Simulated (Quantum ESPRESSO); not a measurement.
# BaTiO3 (Pm-3m): modes at Γ and the response to a field, part 3 of 5

Which modes does BaTiO3 (Pm-3m) have at the zone centre?

Quantum ESPRESSO 7.5; DFT PBE, scalar-relativistic, plane waves, GBRV ultrasoft pseudopotentials.

So far. Step 5 (Linear response at Γ): The acoustic modes at Γ come out as far as 4.0 cm⁻¹ from zero, where they should vanish, a small numerical error; the Born charges miss their sum rule by 8.5e-4 e, which is good. The lowest optical mode is imaginary, 248i cm⁻¹, an instability at this level and on this k mesh. Step 6 (Modes with the sum rule): The rule moves no optical mode by more than 0.2 cm⁻¹.

## Step 7: Check by a frozen phonon

The atoms are moved along one mode, by 0.015 Å at most in any Cartesian component, and the restoring forces give its frequency without the response code: a check of the response kernel of this functional.

frozen.in reads:

```
 &control
    calculation='scf',
    prefix='x',
    outdir='./tmp',
    pseudo_dir='./pseudo',
    tprnfor=.true.,
 /
 &system
    ibrav=1,
    celldm(1)=7.6106025,
    nat=5,
    ntyp=3,
    ecutwfc=55.0,
    ecutrho=440.0,
    occupations='fixed',
    nbnd=22,
 /
 &electrons
    conv_thr=1.0d-11,
    mixing_beta=0.7,
    electron_maxstep=100,
 /
ATOMIC_SPECIES
 Ba    137.3270  Ba.upf
 Ti     47.8670  Ti.upf
 O      15.9990  O.upf
ATOMIC_POSITIONS crystal
 Ba     0.499968787   0.499996917   0.500000000
 Ti     0.000738210   0.000071798  -0.000002284
 O      0.503724527  -0.000274908   0.000008467
 O     -0.002833192   0.500361276   0.000008467
 O     -0.002833192  -0.000274908   0.499989275
K_POINTS automatic
 8 8 8 0 0 0
```

Started as:

```sh
OMP_NUM_THREADS=1 mpirun -n 4 pw.x -nk 4 -in frozen.in > frozen.out
```

The log of the run:

```text
[banners, grids, parts of the stress and lines that vanish by symmetry left out]
[banner, memory and clock lines left out]
Program PWSCF v.7.5

     G-vector sticks info

     bravais-lattice index     =            1
     lattice parameter (alat)  =       7.6106  a.u.
     unit-cell volume          =     440.8158 (a.u.)^3
     number of atoms/cell      =            5
     number of atomic types    =            3
     number of electrons       =        40.00
     number of Kohn-Sham states=           22
     kinetic-energy cutoff     =      55.0000  Ry
     charge density cutoff     =     440.0000  Ry
     scf convergence threshold =      1.0E-11
     mixing beta               =       0.7000
     number of iterations used =            8  plain     mixing
     Exchange-correlation= SLA  PW   PBE  PBE
                           (   1   4   3   4   0   0   0)

     celldm(1)=   7.610602  celldm(2)=   0.000000  celldm(3)=   0.000000
     celldm(4)=   0.000000  celldm(5)=   0.000000  celldm(6)=   0.000000

     crystal axes: (cart. coord. in units of alat)
               a(1) = (   1.000000   0.000000   0.000000 )
               a(2) = (   0.000000   1.000000   0.000000 )
               a(3) = (   0.000000   0.000000   1.000000 )

     reciprocal axes: (cart. coord. in units 2 pi/alat)
               b(1) = (  1.000000  0.000000  0.000000 )
               b(2) = (  0.000000  1.000000  0.000000 )
               b(3) = (  0.000000  0.000000  1.000000 )

     PseudoPot. # 1 for Ba read from file:
     ./pseudo/Ba.upf
     Pseudo is Ultrasoft + core correction, Zval = 10.0
     Using radial grid of  907 points,  7 beta functions with:
                l(1) =   0
                l(2) =   0
                l(3) =   1
                l(4) =   1
                l(5) =   2
                l(6) =   2
                l(7) =   3
     Q(r) pseudized with  6 coefficients,  rinner =    1.700   1.700   1.700
                                                       1.700   1.700   1.700
                                                       1.700

     PseudoPot. # 2 for Ti read from file:
     ./pseudo/Ti.upf
     Pseudo is Ultrasoft + core correction, Zval = 12.0
     Using radial grid of  851 points,  6 beta functions with:
                l(1) =   0
                l(2) =   0
                l(3) =   1
                l(4) =   1
                l(5) =   2
                l(6) =   2
     Q(r) pseudized with  6 coefficients,  rinner =    1.000   1.000   1.000
                                                       1.000   1.000

     PseudoPot. # 3 for O  read from file:
     ./pseudo/O.upf
     Pseudo is Ultrasoft + core correction, Zval =  6.0
     Using radial grid of  737 points,  5 beta functions with:
                l(1) =   0
                l(2) =   0
                l(3) =   1
                l(4) =   1
                l(5) =   2
     Q(r) pseudized with  8 coefficients,  rinner =    0.900   0.900   0.900
                                                       0.900   0.900

     atomic species   valence    mass     pseudopotential
     Ba               10.00   137.32700     Ba( 1.00)
     Ti               12.00    47.86700     Ti( 1.00)
     O                 6.00    15.99900     O ( 1.00)

     No symmetry found

   Cartesian axes

     site n.     atom                  positions (alat units)
         1        Ba     tau(   1) = (   0.4999688   0.4999969   0.5000000  )
         2        Ti     tau(   2) = (   0.0007382   0.0000718  -0.0000023  )
         3        O      tau(   3) = (   0.5037245  -0.0002749   0.0000085  )
         4        O      tau(   4) = (  -0.0028332   0.5003613   0.0000085  )
         5        O      tau(   5) = (  -0.0028332  -0.0002749   0.4999893  )

     number of k points=   260

     Number of k-points >= 100: set verbosity='high' to print them.

     Dense  grid:    68699 G-vectors     FFT dimensions: (  54,  54,  54)

     Smooth grid:    24207 G-vectors     FFT dimensions: (  36,  36,  36)

     Check: negative core charge=   -0.000002

     Initial potential from superposition of free atoms

     starting charge      38.9850, renormalised to      40.0000

     negative rho (up, down):  9.787E-02 0.000E+00
     Starting wfcs are   35 randomized atomic wfcs

     per-process dynamical memory:   116.0 Mb

     Self-consistent Calculation

     iteration #  1     ecut=    55.00 Ry     beta= 0.70
     Davidson diagonalization with overlap
     ethr =  1.00E-02,  avg # of iterations =  2.0

     negative rho (up, down):  9.086E-02 0.000E+00

     total energy              =    -286.64809378 Ry
     estimated scf accuracy    <       0.83308926 Ry

     iteration #  2     ecut=    55.00 Ry     beta= 0.70
     Davidson diagonalization with overlap
     ethr =  2.08E-03,  avg # of iterations =  6.6

     negative rho (up, down):  8.898E-02 0.000E+00

     total energy              =    -284.77735248 Ry
     estimated scf accuracy    <      18.44078126 Ry

     iteration #  3     ecut=    55.00 Ry     beta= 0.70
     Davidson diagonalization with overlap
     ethr =  2.08E-03,  avg # of iterations =  6.0

     negative rho (up, down):  8.810E-02 0.000E+00

     total energy              =    -287.08274052 Ry
     estimated scf accuracy    <       0.22311933 Ry

     iteration #  4     ecut=    55.00 Ry     beta= 0.70
     Davidson diagonalization with overlap
     ethr =  5.58E-04,  avg # of iterations =  2.0

     negative rho (up, down):  8.694E-02 0.000E+00

     total energy              =    -287.08324888 Ry
     estimated scf accuracy    <       0.09183468 Ry

     iteration #  5     ecut=    55.00 Ry     beta= 0.70
     Davidson diagonalization with overlap
     ethr =  2.30E-04,  avg # of iterations =  2.3

     negative rho (up, down):  8.693E-02 0.000E+00

     total energy              =    -287.08839233 Ry
     estimated scf accuracy    <       0.02140404 Ry

     iteration #  6     ecut=    55.00 Ry     beta= 0.70
     Davidson diagonalization with overlap
     ethr =  5.35E-05,  avg # of iterations =  4.2

     negative rho (up, down):  8.696E-02 0.000E+00

     total energy              =    -287.10351508 Ry
     estimated scf accuracy    <       0.00958146 Ry

     iteration #  7     ecut=    55.00 Ry     beta= 0.70
     Davidson diagonalization with overlap
     ethr =  2.40E-05,  avg # of iterations =  2.3

     negative rho (up, down):  8.697E-02 0.000E+00

     total energy              =    -287.11535032 Ry
     estimated scf accuracy    <       0.00817048 Ry

     iteration #  8     ecut=    55.00 Ry     beta= 0.70
     Davidson diagonalization with overlap
     ethr =  2.04E-05,  avg # of iterations =  1.1

     negative rho (up, down):  8.696E-02 0.000E+00

     total energy              =    -287.11990574 Ry
     estimated scf accuracy    <       0.00815627 Ry

     iteration #  9     ecut=    55.00 Ry     beta= 0.70
     Davidson diagonalization with overlap
     ethr =  2.04E-05,  avg # of iterations =  1.0

     negative rho (up, down):  8.698E-02 0.000E+00

     total energy              =    -287.12206412 Ry
     estimated scf accuracy    <       0.00918288 Ry

     iteration # 10     ecut=    55.00 Ry     beta= 0.70
     Davidson diagonalization with overlap
     ethr =  2.04E-05,  avg # of iterations =  1.0

     negative rho (up, down):  8.709E-02 0.000E+00

     total energy              =    -287.12181128 Ry
     estimated scf accuracy    <       0.00829948 Ry

     iteration # 11     ecut=    55.00 Ry     beta= 0.70
     Davidson diagonalization with overlap
     ethr =  2.04E-05,  avg # of iterations =  1.7

     negative rho (up, down):  8.731E-02 0.000E+00

     total energy              =    -287.12175899 Ry
     estimated scf accuracy    <       0.00315918 Ry

     iteration # 12     ecut=    55.00 Ry     beta= 0.70
     Davidson diagonalization with overlap
     ethr =  7.90E-06,  avg # of iterations =  4.0

     negative rho (up, down):  8.730E-02 0.000E+00

     total energy              =    -287.12501697 Ry
     estimated scf accuracy    <       0.00225027 Ry

     iteration # 13     ecut=    55.00 Ry     beta= 0.70
     Davidson diagonalization with overlap
     ethr =  5.63E-06,  avg # of iterations =  1.0

     negative rho (up, down):  8.732E-02 0.000E+00

     total energy              =    -287.12484686 Ry
     estimated scf accuracy    <       0.00123864 Ry

     iteration # 14     ecut=    55.00 Ry     beta= 0.70
     Davidson diagonalization with overlap
     ethr =  3.10E-06,  avg # of iterations =  1.9

[...]
total energy              =    -287.12589330 Ry
     estimated scf accuracy    <       0.00038802 Ry

[...]
total energy              =    -287.12580326 Ry
[...]
iteration # 20     ecut=    55.00 Ry     beta= 0.70
     Davidson diagonalization with overlap
     ethr =  5.88E-09,  avg # of iterations =  3.9

[...]
total energy              =    -287.12580400 Ry
     estimated scf accuracy    <       0.00000030 Ry

     iteration # 21     ecut=    55.00 Ry     beta= 0.70
     Davidson diagonalization with overlap
     ethr =  7.40E-10,  avg # of iterations =  3.1

     negative rho (up, down):  8.730E-02 0.000E+00

     total energy              =    -287.12580402 Ry
     estimated scf accuracy    <       0.00000005 Ry

     iteration # 22     ecut=    55.00 Ry     beta= 0.70
     Davidson diagonalization with overlap
     ethr =  1.21E-10,  avg # of iterations =  3.9

     negative rho (up, down):  8.730E-02 0.000E+00

     total energy              =    -287.12580403 Ry
     estimated scf accuracy    <          6.1E-09 Ry

     iteration # 23     ecut=    55.00 Ry     beta= 0.70
     Davidson diagonalization with overlap
     ethr =  1.54E-11,  avg # of iterations =  2.5

     negative rho (up, down):  8.730E-02 0.000E+00

     total energy              =    -287.12580403 Ry
     estimated scf accuracy    <          1.4E-09 Ry

     iteration # 24     ecut=    55.00 Ry     beta= 0.70
     Davidson diagonalization with overlap
     ethr =  3.40E-12,  avg # of iterations =  3.4

     negative rho (up, down):  8.730E-02 0.000E+00

     total energy              =    -287.12580403 Ry
     estimated scf accuracy    <          5.4E-11 Ry

     iteration # 25     ecut=    55.00 Ry     beta= 0.70
     Davidson diagonalization with overlap
     ethr =  1.36E-13,  avg # of iterations =  4.0

     negative rho (up, down):  8.730E-02 0.000E+00

     total energy              =    -287.12580403 Ry
     estimated scf accuracy    <          1.8E-11 Ry

     iteration # 26     ecut=    55.00 Ry     beta= 0.70
     Davidson diagonalization with overlap
     ethr =  1.00E-13,  avg # of iterations =  2.6

     negative rho (up, down):  8.730E-02 0.000E+00

     End of self-consistent calculation

     Number of k-points >= 100: set verbosity='high' to print the bands.

     highest occupied, lowest unoccupied level (ev):    10.1266   11.8837

!    total energy              =    -287.12580403 Ry
     estimated scf accuracy    <          3.6E-13 Ry

     The total energy is the sum of the following terms:
     one-electron contribution =     -73.67837287 Ry
     hartree contribution      =      60.46033544 Ry
     xc contribution           =     -67.86163609 Ry
     ewald contribution        =    -206.04613051 Ry

     convergence has been achieved in  26 iterations

     negative rho (up, down):  8.730E-02 0.000E+00

     Forces acting on atoms (cartesian axes, Ry/au):

     atom    1 type  1   force =     0.00050492    0.00004904   -0.00000138
     atom    2 type  2   force =    -0.00416669   -0.00040429    0.00001199
     atom    3 type  3   force =    -0.00703970    0.00051947   -0.00001573
     atom    4 type  3   force =     0.00535075   -0.00068339   -0.00001573
     atom    5 type  3   force =     0.00535072    0.00051917    0.00002085

     Total force =     0.011207     Total SCF correction =     0.000000

     XML data file, charge density, pseudopotentials, collected wavefunctions
```

It took 3.1 min on 4 MPI ranks of Arm Neoverse V1, shared host; 12 min of CPU time.

Read from the output:

```yaml
frequency_from_the_forces: 452.8 cm⁻¹
frequency_from_linear_response: 452.6 cm⁻¹
```

The forces give 452.8 cm⁻¹ against 452.6 cm⁻¹ from linear response after the sum rule.

(Part 3 of 5 ends here.)

[Host names and launcher messages were left out of these logs when they were recorded.]

[Logs are printed without paths, hosts, clocks, repeated set-up lines and the standing remarks that a program may print on its own settings, such as how far it seeks lower states.]

[Hosts, paths, dates, database ids (printed as entryN), source tags and the programs' standing remarks are cut or masked in the printed files.]
